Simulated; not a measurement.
# Pt(111) / 1 layer Ru(0001) / Pt(111): resistance against film thickness, part 2 of 2

Aim: what a thin film of another metal adds to the resistance, first Pt(111) / 1 layer Ru(0001) / Pt(111).

unnamed code; plane-wave DFT, PBE, PAW files; ballistic transport by layer matching (Landauer), zero bias.

So far. Step 2 (With 1 layer): The lead's potential steps by 2 meV from period to period, small in itself. The program estimates the junction's conductance to 3.2 % from the k-mesh, 1 % from the leads' distance from neutral and 1.4 % from their steps. Step 3 (With 3 layers, k-mesh 15×15×1, film layers 3): The conductance of the junction is 7.5e14 S/m², 32 % under the 1.1e15 S/m² of the last finished run.

### Step 4. With 5 layers, k-mesh 15×15×1, film layers 5

The stack now holds 5 film layers; the k-mesh follows the cell, and the energies span -0.27 to 0.27 eV.

System of this step: Pt(111) / 5 layers Ru(0001) / Pt(111). The cell holds 13 atoms: 8 Pt and 5 Ru. Cell: a = 2.773 Å, b = 2.773 Å, c = 28.305 Å, α = 90.0°, β = 90.0°, γ = 120.0°. It derives from Pt and Ru. Regions: lead, 8 atoms (8 Pt); films, 5 atoms (5 Ru). The structure is stacked along c, and the current runs across the ab planes.

Input file input.yaml:

```yaml
crystal:
  lattice:
    - [2.7731313745, 0.0, 0.0]
    - [-1.3865656872, 2.4016022183, 0.0]
    - [0.0, 0.0, 28.305258196]
  atoms:
    - { symbol: Pt, position: [0.0, 0.0, 0.0399970258] }
    - { symbol: Pt, position: [0.3333333333, 0.6666666667, 0.1199910775] }
    - { symbol: Pt, position: [0.6666666667, 0.3333333333, 0.1999851291] }
    - { symbol: Pt, position: [0.0, 0.0, 0.2799791807] }
    - { symbol: Ru, position: [0.3333333333, 0.6666666667, 0.3559809652] }
    - { symbol: Ru, position: [0.6666666667, 0.3333333333, 0.4279904826] }
    - { symbol: Ru, position: [0.3333333333, 0.6666666667, 0.5] }
    - { symbol: Ru, position: [0.6666666667, 0.3333333333, 0.5720095174] }
    - { symbol: Ru, position: [0.3333333333, 0.6666666667, 0.6440190348] }
    - { symbol: Pt, position: [0.6666666667, 0.3333333333, 0.7200208193] }
    - { symbol: Pt, position: [0.0, 0.0, 0.8000148709] }
    - { symbol: Pt, position: [0.3333333333, 0.6666666667, 0.8800089225] }
    - { symbol: Pt, position: [0.6666666667, 0.3333333333, 0.9600029742] }
kpoints:
  mp_grid: { grid: [15, 15, 1] }
hamiltonian:
  xc: pbe
scf:
  occupations: { method: fermi_dirac, width: 0.1 }
output:
  transmission:
    leads: [[0, 1]]
    kmesh: [30, 30]
    e_range: [-0.27, 0.27]
    de: 0.036
  write_potential: true
  write_density: true
  volumetric_format: npy
```

Started as:

```console
$ dft run input.yaml --threads 4 --pin off --max-ram 8192MiB --backend cpu --events-out ev --progress --plain --runs-dir out
```

Numbers of over 12 decimals in the logs are rounded to 6 here.

Output:

```text
[...]
Crystal: 13 atoms, lattice volume = 188.512 Å³
Basis set: ecut = 420 eV, 3695 PW (Γ)
Bands: 135, of which v1, the nominal top of the filled ones, is band 112 counted from 1 (111 counted from 0)
Symmetry: 6 space group operations
[...]
k-points: 27 of 225 (time reversal used)
[...]
--- Transmission ---
  basis      : 61 plane waves across, 52 finite elements along
  points     : 91, standing for a mesh of 30 x 30
[...]
filled         : 10.2 meV over the level at which it is neutral
    channels       : 1.705556e0 a spin
[...]
slowest decay  : 0.0713 /Å at (0.3333, 0.3000)
  junction   : crystal 0 to crystal 0, 0.70 to 26.74 Å
    transmission   : 6.234210e-1 a spin
[...]
resistance     : 8.4499e-4 Ω µm² beyond half of each lead's own
[key lines of the parts left out:]
SCF converged after 9 iterations
Free energy (F): -129577.424263 eV
Fermi energy:    23.500717 eV
```

The job ended after 100 s (4 threads of Arm Neoverse V1, shared host; peak memory 1.1 GiB; 5.7 min of CPU time).

This step gave:

```yaml
free_energy: -129577.4243 eV
energy_at_zero_smearing: -129577.1458 eV
step_of_the_lead_s_potential: 4.8 meV
ballistic_conductance_of_the_lead: 2.03e15 S/m²
estimated_errors_of_the_lead_s_conductance: 0, 2.9, 1.5 % (band edges, k-mesh, distance from neutral)
lead_conductance_per_cell: 1.742 G₀
conductance_of_the_junction: 7.47e14 S/m²
junction_conductance_per_cell: 0.6422 G₀
estimated_errors_of_the_junction_s_conductance: 0.5, 1.4, 4.6, 5.2, 0.6 % (energy step, band edges, k-mesh, leads' steps, distance from neutral)
area_resistance_that_the_stack_adds_contact_term_taken_off_spin_by_spin: 0.8450 fΩ m²
```

Per spin. The transmission, zone mean by energy, zero at the Fermi level:

| energy (eV) | transmission, zone mean |
| --- | --- |
| -0.270 | 0.735 |
| -0.234 | 0.749 |
| -0.198 | 0.758 |
| -0.162 | 0.735 |
| -0.126 | 0.707 |
| -0.090 | 0.683 |
| -0.054 | 0.668 |
| -0.018 | 0.652 |
| 0.018 | 0.623 |
| 0.054 | 0.643 |
| 0.090 | 0.595 |
| 0.126 | 0.573 |
| 0.162 | 0.571 |
| 0.198 | 0.582 |
| 0.234 | 0.584 |
| 0.270 | 0.578 |

The conductance of the junction is 7.5e14 S/m², 0.32 % under the 7.5e14 S/m² of the last finished run, within the error estimates, leads' steps apart, of 5 and 4.6 %.

### Step 5. With 7 layers, k-mesh 15×15×1, film layers 7

The stack now holds 7 film layers; the k-mesh follows the cell, and the energies span -0.27 to 0.27 eV.

System of this step: Pt(111) / 7 layers Ru(0001) / Pt(111). The cell holds 15 atoms: 8 Pt and 7 Ru. Cell: a = 2.773 Å, b = 2.773 Å, c = 32.382 Å, α = 90.0°, β = 90.0°, γ = 120.0°. It derives from Pt and Ru. Regions: lead, 8 atoms (8 Pt); films, 7 atoms (7 Ru). The structure is stacked along c, and the current runs across the ab planes.

Input file input.yaml:

```yaml
crystal:
  lattice:
    - [2.7731313745, 0.0, 0.0]
    - [-1.3865656872, 2.4016022183, 0.0]
    - [0.0, 0.0, 32.3817541601]
  atoms:
    - { symbol: Pt, position: [0.0, 0.0, 0.0349618534] }
    - { symbol: Pt, position: [0.3333333333, 0.6666666667, 0.1048855603] }
    - { symbol: Pt, position: [0.6666666667, 0.3333333333, 0.1748092672] }
    - { symbol: Pt, position: [0.0, 0.0, 0.244732974] }
    - { symbol: Ru, position: [0.3333333333, 0.6666666667, 0.311166995] }
    - { symbol: Ru, position: [0.6666666667, 0.3333333333, 0.37411133] }
    - { symbol: Ru, position: [0.3333333333, 0.6666666667, 0.437055665] }
    - { symbol: Ru, position: [0.6666666667, 0.3333333333, 0.5] }
    - { symbol: Ru, position: [0.3333333333, 0.6666666667, 0.562944335] }
    - { symbol: Ru, position: [0.6666666667, 0.3333333333, 0.62588867] }
    - { symbol: Ru, position: [0.3333333333, 0.6666666667, 0.688833005] }
    - { symbol: Pt, position: [0.6666666667, 0.3333333333, 0.755267026] }
    - { symbol: Pt, position: [0.0, 0.0, 0.8251907328] }
    - { symbol: Pt, position: [0.3333333333, 0.6666666667, 0.8951144397] }
    - { symbol: Pt, position: [0.6666666667, 0.3333333333, 0.9650381466] }
kpoints:
  mp_grid: { grid: [15, 15, 1] }
hamiltonian:
  xc: pbe
scf:
  occupations: { method: fermi_dirac, width: 0.1 }
output:
  transmission:
    leads: [[0, 1]]
    kmesh: [30, 30]
    e_range: [-0.27, 0.27]
    de: 0.036
  write_potential: true
  write_density: true
  volumetric_format: npy
```

Output:

```text
[...]
Crystal: 15 atoms, lattice volume = 215.661 Å³
Basis set: ecut = 420 eV, 4225 PW (Γ)
Bands: 154, of which v1, the nominal top of the filled ones, is band 128 counted from 1 (127 counted from 0)
Symmetry: 6 space group operations
[...]
k-points: 27 of 225 (time reversal used)
[...]
--- Transmission ---
  basis      : 61 plane waves across, 61 finite elements along
  points     : 91, standing for a mesh of 30 x 30
[...]
filled         : 11.2 meV over the level at which it is neutral
    channels       : 1.692222e0 a spin
[...]
slowest decay  : 0.0080 /Å at (0.3667, 0.2667)
  junction   : crystal 0 to crystal 0, 0.70 to 30.82 Å
    transmission   : 6.391243e-1 a spin
[...]
resistance     : 8.1386e-4 Ω µm² beyond half of each lead's own
[key lines of the parts left out:]
SCF converged after 9 iterations
Free energy (F): -141334.697428 eV
Fermi energy:    23.506270 eV
```

Elapsed: 2.1 min, on 4 threads; peak memory 1.3 GiB.

Numbers from this step:

| Item | Value |
| --- | --- |
| free energy | -141334.6974 eV |
| energy at zero smearing | -141334.3907 eV |
| Fermi energy | 23.51 eV |
| step of the lead's potential | 4 meV |
| ballistic conductance of the lead | 2.02e15 S/m² |
| estimated errors of the lead's conductance | 0, 2.9, 1.7 % (band edges, k-mesh, distance from neutral) |
| lead conductance per cell | 1.738 G₀ |
| conductance of the junction | 7.64e14 S/m² |
| junction conductance per cell | 0.6570 G₀ |
| estimated errors of the junction's conductance | 0.6, 1.9, 4, 4.3, 0.3 % (energy step, band edges, k-mesh, leads' steps, distance from neutral) |
| area resistance that the stack adds (contact term taken off, spin by spin) | 0.8139 fΩ m² |

Per spin. The transmission, zone mean by energy, zero at the Fermi level:

| energy (eV) | transmission, zone mean |
| --- | --- |
| -0.270 | 0.678 |
| -0.234 | 0.693 |
| -0.198 | 0.701 |
| -0.162 | 0.708 |
| -0.126 | 0.698 |
| -0.090 | 0.659 |
| -0.054 | 0.665 |
| -0.018 | 0.658 |
| 0.018 | 0.639 |
| 0.054 | 0.657 |
| 0.090 | 0.620 |
| 0.126 | 0.587 |
| 0.162 | 0.502 |
| 0.198 | 0.511 |
| 0.234 | 0.472 |
| 0.270 | 0.437 |

The conductance of the junction is 7.6e14 S/m², 2.3 % over the 7.5e14 S/m² of the last finished run, within the error estimates, leads' steps apart, of 4.6 and 4 %.

### Step 6. With 9 layers, k-mesh 15×15×1, film layers 9

The stack now holds 9 film layers; the k-mesh follows the cell, and the energies span -0.27 to 0.27 eV.

System of this step: Pt(111) / 9 layers Ru(0001) / Pt(111). The cell holds 17 atoms: 8 Pt and 9 Ru. Cell: a = 2.773 Å, b = 2.773 Å, c = 36.458 Å, α = 90.0°, β = 90.0°, γ = 120.0°. It derives from Pt and Ru. Regions: lead, 8 atoms (8 Pt); films, 9 atoms (9 Ru). The structure is stacked along c, and the current runs across the ab planes.

Input file input.yaml:

```yaml
crystal:
  lattice:
    - [2.7731313745, 0.0, 0.0]
    - [-1.3865656872, 2.4016022183, 0.0]
    - [0.0, 0.0, 36.4582501243]
  atoms:
    - { symbol: Pt, position: [0.0, 0.0, 0.0310526736] }
    - { symbol: Pt, position: [0.3333333333, 0.6666666667, 0.0931580209] }
    - { symbol: Pt, position: [0.6666666667, 0.3333333333, 0.1552633682] }
    - { symbol: Pt, position: [0.0, 0.0, 0.2173687155] }
    - { symbol: Ru, position: [0.3333333333, 0.6666666667, 0.2763745682] }
    - { symbol: Ru, position: [0.6666666667, 0.3333333333, 0.3322809261] }
    - { symbol: Ru, position: [0.3333333333, 0.6666666667, 0.3881872841] }
    - { symbol: Ru, position: [0.6666666667, 0.3333333333, 0.444093642] }
    - { symbol: Ru, position: [0.3333333333, 0.6666666667, 0.5] }
    - { symbol: Ru, position: [0.6666666667, 0.3333333333, 0.555906358] }
    - { symbol: Ru, position: [0.3333333333, 0.6666666667, 0.6118127159] }
    - { symbol: Ru, position: [0.6666666667, 0.3333333333, 0.6677190739] }
    - { symbol: Ru, position: [0.3333333333, 0.6666666667, 0.7236254318] }
    - { symbol: Pt, position: [0.6666666667, 0.3333333333, 0.7826312845] }
    - { symbol: Pt, position: [0.0, 0.0, 0.8447366318] }
    - { symbol: Pt, position: [0.3333333333, 0.6666666667, 0.9068419791] }
    - { symbol: Pt, position: [0.6666666667, 0.3333333333, 0.9689473264] }
kpoints:
  mp_grid: { grid: [15, 15, 1] }
hamiltonian:
  xc: pbe
scf:
  occupations: { method: fermi_dirac, width: 0.1 }
output:
  transmission:
    leads: [[0, 1]]
    kmesh: [30, 30]
    e_range: [-0.27, 0.27]
    de: 0.036
  write_potential: true
  write_density: true
  volumetric_format: npy
```

Output:

```text
[...]
Crystal: 17 atoms, lattice volume = 242.810 Å³
Basis set: ecut = 420 eV, 4753 PW (Γ)
Bands: 173, of which v1, the nominal top of the filled ones, is band 144 counted from 1 (143 counted from 0)
Symmetry: 6 space group operations
[...]
k-points: 27 of 225 (time reversal used)
[...]
--- Transmission ---
  basis      : 61 plane waves across, 68 finite elements along
  points     : 91, standing for a mesh of 30 x 30
[...]
filled         : 10.7 meV over the level at which it is neutral
    channels       : 1.705556e0 a spin
[...]
slowest decay  : 0.0724 /Å at (0.3333, 0.3000)
  junction   : crystal 0 to crystal 0, 0.70 to 34.89 Å
    transmission   : 5.699897e-1 a spin
[...]
resistance     : 1.0420e-3 Ω µm² beyond half of each lead's own
[key lines of the parts left out:]
SCF converged after 9 iterations
Free energy (F): -153091.982560 eV
Fermi energy:    23.514024 eV
```

Wall time 2.5 min (4 threads); peak memory 1.6 GiB; 8.4 min of CPU time.

Numbers from this step:

| Quantity | Value |
| --- | --- |
| free energy | -153091.9826 eV |
| energy at zero smearing | -153091.6574 eV |
| step of the lead's potential | 4.5 meV |
| estimated errors of the lead's conductance | 0, 2.9, 1.6 % (band edges, k-mesh, distance from neutral) |
| lead conductance per cell | 1.740 G₀ |
| conductance of the junction | 6.51e14 S/m² |
| junction conductance per cell | 0.5597 G₀ |
| estimated errors of the junction's conductance | 0.5, 2.3, 7.2, 5.7, 0.9 % (energy step, band edges, k-mesh, leads' steps, distance from neutral) |
| area resistance that the stack adds (contact term taken off, spin by spin) | 1.042 fΩ m² |

Per spin. Table of transmission, zone mean by energy, zero at the Fermi level:

| energy (eV) | transmission, zone mean |
| --- | --- |
| -0.270 | 0.712 |
| -0.234 | 0.737 |
| -0.198 | 0.740 |
| -0.162 | 0.701 |
| -0.126 | 0.644 |
| -0.090 | 0.590 |
| -0.054 | 0.584 |
| -0.018 | 0.569 |
| 0.018 | 0.570 |
| 0.054 | 0.527 |
| 0.090 | 0.464 |
| 0.126 | 0.511 |
| 0.162 | 0.520 |
| 0.198 | 0.492 |
| 0.234 | 0.501 |
| 0.270 | 0.489 |

The conductance of the junction is 6.5e14 S/m², 15 % under the 7.6e14 S/m² of the last finished run.

### Step 7. All levels side by side

Times are for 4 threads of Arm Neoverse V1, shared host. The runs compared:

| no. | film layers | area resistance that the stack adds (contact term taken off, spin by spin) (fΩ m²) | conductance of the junction (S/m²) | time | memory (GiB) |
| --- | --- | --- | --- | --- | --- |
| 1 | 1 | 0.4183 | 1.10e15 | 2.3 min | 0.83 |
| 2 | 3 | 0.8374 | 7.50e14 | 80 s | 0.86 |
| 3 | 5 | 0.8450 | 7.47e14 | 100 s | 1.1 |
| 4 | 7 | 0.8139 | 7.64e14 | 2.1 min | 1.3 |
| 5 | 9 | 1.042 | 6.51e14 | 2.5 min | 1.6 |

### Step 8. With 3 layers, with changed settings: output.transmission.kmesh = [45, 45]

The run is repeated with changed settings as a check of sensitivity.

This step: plane-wave DFT, PBE, PAW files; ballistic transport by layer matching (Landauer), zero bias; changed: output.transmission.kmesh = [45, 45].

System of this step: Pt(111) / 3 layers Ru(0001) / Pt(111). The cell holds 11 atoms: 8 Pt and 3 Ru. Cell: a = 2.773 Å, b = 2.773 Å, c = 24.229 Å, α = 90.0°, β = 90.0°, γ = 120.0°. It derives from Pt and Ru. Regions: lead, 8 atoms (8 Pt); films, 3 atoms (3 Ru). The structure is stacked along c, and the current runs across the ab planes.

Input file input.yaml:

```yaml
crystal:
  lattice:
    - [2.7731313745, 0.0, 0.0]
    - [-1.3865656872, 2.4016022183, 0.0]
    - [0.0, 0.0, 24.2287622319]
  atoms:
    - { symbol: Pt, position: [0.0, 0.0, 0.0467265365] }
    - { symbol: Pt, position: [0.3333333333, 0.6666666667, 0.1401796095] }
    - { symbol: Pt, position: [0.6666666667, 0.3333333333, 0.2336326825] }
    - { symbol: Pt, position: [0.0, 0.0, 0.3270857555] }
    - { symbol: Ru, position: [0.3333333333, 0.6666666667, 0.4158748614] }
    - { symbol: Ru, position: [0.6666666667, 0.3333333333, 0.5] }
    - { symbol: Ru, position: [0.3333333333, 0.6666666667, 0.5841251386] }
    - { symbol: Pt, position: [0.6666666667, 0.3333333333, 0.6729142445] }
    - { symbol: Pt, position: [0.0, 0.0, 0.7663673175] }
    - { symbol: Pt, position: [0.3333333333, 0.6666666667, 0.8598203905] }
    - { symbol: Pt, position: [0.6666666667, 0.3333333333, 0.9532734635] }
kpoints:
  mp_grid: { grid: [15, 15, 1] }
hamiltonian:
  xc: pbe
scf:
  occupations: { method: fermi_dirac, width: 0.1 }
output:
  transmission:
    leads: [[0, 1]]
    kmesh: [45, 45]
    e_range: [-0.27, 0.27]
    de: 0.036
  write_potential: true
  write_density: true
  volumetric_format: npy
```

Output:

```text
[...]
Crystal: 11 atoms, lattice volume = 161.363 Å³
Basis set: ecut = 420 eV, 3177 PW (Γ)
Bands: 116, of which v1, the nominal top of the filled ones, is band 96 counted from 1 (95 counted from 0)
Symmetry: 6 space group operations
[...]
k-points: 27 of 225 (time reversal used)
[...]
SCF iter   1: F=—  HF=-117820.196572 eV  |F-HF|=—  |Δ(HF+E_count)|=         —  Δρ=8.52e-3  dr2=2.98e0  ethr=1.77e-3  ⟨swp⟩=5.4  Hψ=10378  notcnv=0  defer=93
[...]
SCF iter   8: F=-117820.193909 eV  HF=-117820.193909 eV  |F-HF|=8.16e-8  |Δ(HF+E_count)|=   1.92e-8  Δρ=1.73e-6  dr2=8.41e-8  ethr=5.21e-11  ⟨swp⟩=7.4  Hψ=7580  notcnv=0
SCF 1 converged in 8 iterations: F = -117820.193909 eV  dr2 = 8.41e-8
[...]
transmission: 865 of 8640 steps passed
transmission: 1729 of 8640 steps passed
[...]
transmission: 8640 of 8640 steps passed
SCF converged after 8 iterations
Free energy (F): -117820.193909 eV
[...]
Internal energy: -117819.713017 eV  (E = F + TS)
E sigma→0 (E₀):  -117819.953463 eV
Entropy (-TS):   -0.480892 eV (-43.717 meV/atom)
Fermi energy:    23.496844 eV
[...]
--- Band table (eV; the first three rows and the last of 27) ---
  k-point 0: bands = [... 92 lower, 21.8836, 21.8836, 22.1602, 22.1602, 22.4929, 22.4929, 22.7231, 22.7231, ... 16 higher]
  k-point 1: bands = [... 92 lower, 21.9859, 22.0252, 22.0503, 22.1608, 22.3582, 22.4309, 22.5940, 22.8829, ... 16 higher]
  k-point 2: bands = [... 92 lower, 21.8677, 22.0025, 22.1064, 22.2358, 22.2510, 22.5876, 22.7451, 22.8641, ... 16 higher]
  k-point 26: bands = [... 92 lower, 23.2416, 23.3345, 23.3471, 24.1815, 24.2680, 24.3996, 24.5822, 27.9176, ... 16 higher]
--- Transmission ---
  basis      : 61 plane waves across, 45 finite elements along
  points     : 192, standing for a mesh of 45 x 45
[...]
filled         : 12.6 meV over the level at which it is neutral
    channels       : 1.749136e0 a spin
[...]
slowest decay  : 0.1146 /Å at (0.3556, 0.2889)
  junction   : crystal 0 to crystal 0, 0.70 to 22.66 Å
    transmission   : 6.238571e-1 a spin
    conductance    : 7.4598e14 S/m² at 300 K (7.4844e14 on every other energy)
[...]
resistance     : 8.5145e-4 Ω µm² beyond half of each lead's own
```

It took 2.4 min on 4 threads; peak memory 0.87 GiB.

Numbers from this step:

```yaml
free_energy: -117820.1939 eV
energy_at_zero_smearing: -117819.9535 eV
fermi_energy: 23.50 eV
step_of_the_lead_s_potential: 5.5 meV
ballistic_conductance_of_the_lead: 2.04e15 S/m²
estimated_errors_of_the_lead_s_conductance: 0, 1.8 % (the terms that the log lists; one has no estimate)
lead_conductance_per_cell: 1.757 G₀
conductance_of_the_junction: 7.46e14 S/m²
junction_conductance_per_cell: 0.6412 G₀
estimated_errors_of_the_junction_s_conductance: 0.3, 0.3, 4.8, 1.7 % (the terms that the log lists; one has no estimate)
area_resistance_that_the_stack_adds_contact_term_taken_off_spin_by_spin: 0.8515 fΩ m²
```

Per spin. Transmission, zone mean against energy, zero at the Fermi level:

| energy (eV) | transmission, zone mean |
| --- | --- |
| -0.270 | 0.780 |
| -0.234 | 0.771 |
| -0.198 | 0.760 |
| -0.162 | 0.759 |
| -0.126 | 0.738 |
| -0.090 | 0.709 |
| -0.054 | 0.669 |
| -0.018 | 0.674 |
| 0.018 | 0.624 |
| 0.054 | 0.590 |
| 0.090 | 0.554 |
| 0.126 | 0.517 |
| 0.162 | 0.518 |
| 0.198 | 0.491 |
| 0.234 | 0.470 |
| 0.270 | 0.451 |

With the changed settings the conductance of the junction moves by -0.47 % from the earlier run's 7.5e14 S/m².

### Step 9. Outcome

```json
{
 "area resistance, 1 layer": "0.418 fΩ m²",
 "area resistance, 3 layers": "0.837 fΩ m²",
 "area resistance, 5 layers": "0.845 fΩ m²",
 "area resistance, 7 layers": "0.814 fΩ m²",
 "area resistance, 9 layers": "1.04 fΩ m²"
}
```

In words: The stack adds 0.42 fΩ m² with 1 layer and 1.0 fΩ m² with 9. From 3 to 9 layers it grows by 24 %; nothing scatters inside a perfect film, so this is no ohmic growth, and the error estimates, with the leads' steps, cover part of it. Atoms sit on ideal sites and aren't relaxed. Spin-orbit coupling is left out, which matters for Pt. Ru(0001) is stretched by 2.5 % in plane to fit Pt(111).

[Logs are printed without paths, hosts, clocks, repeated set-up lines and the standing remarks that a program may print on its own settings, such as how far it seeks lower states.]

[Hosts, paths, dates, database ids (printed as entryN), source tags and the programs' standing remarks are cut or masked in the printed files.]
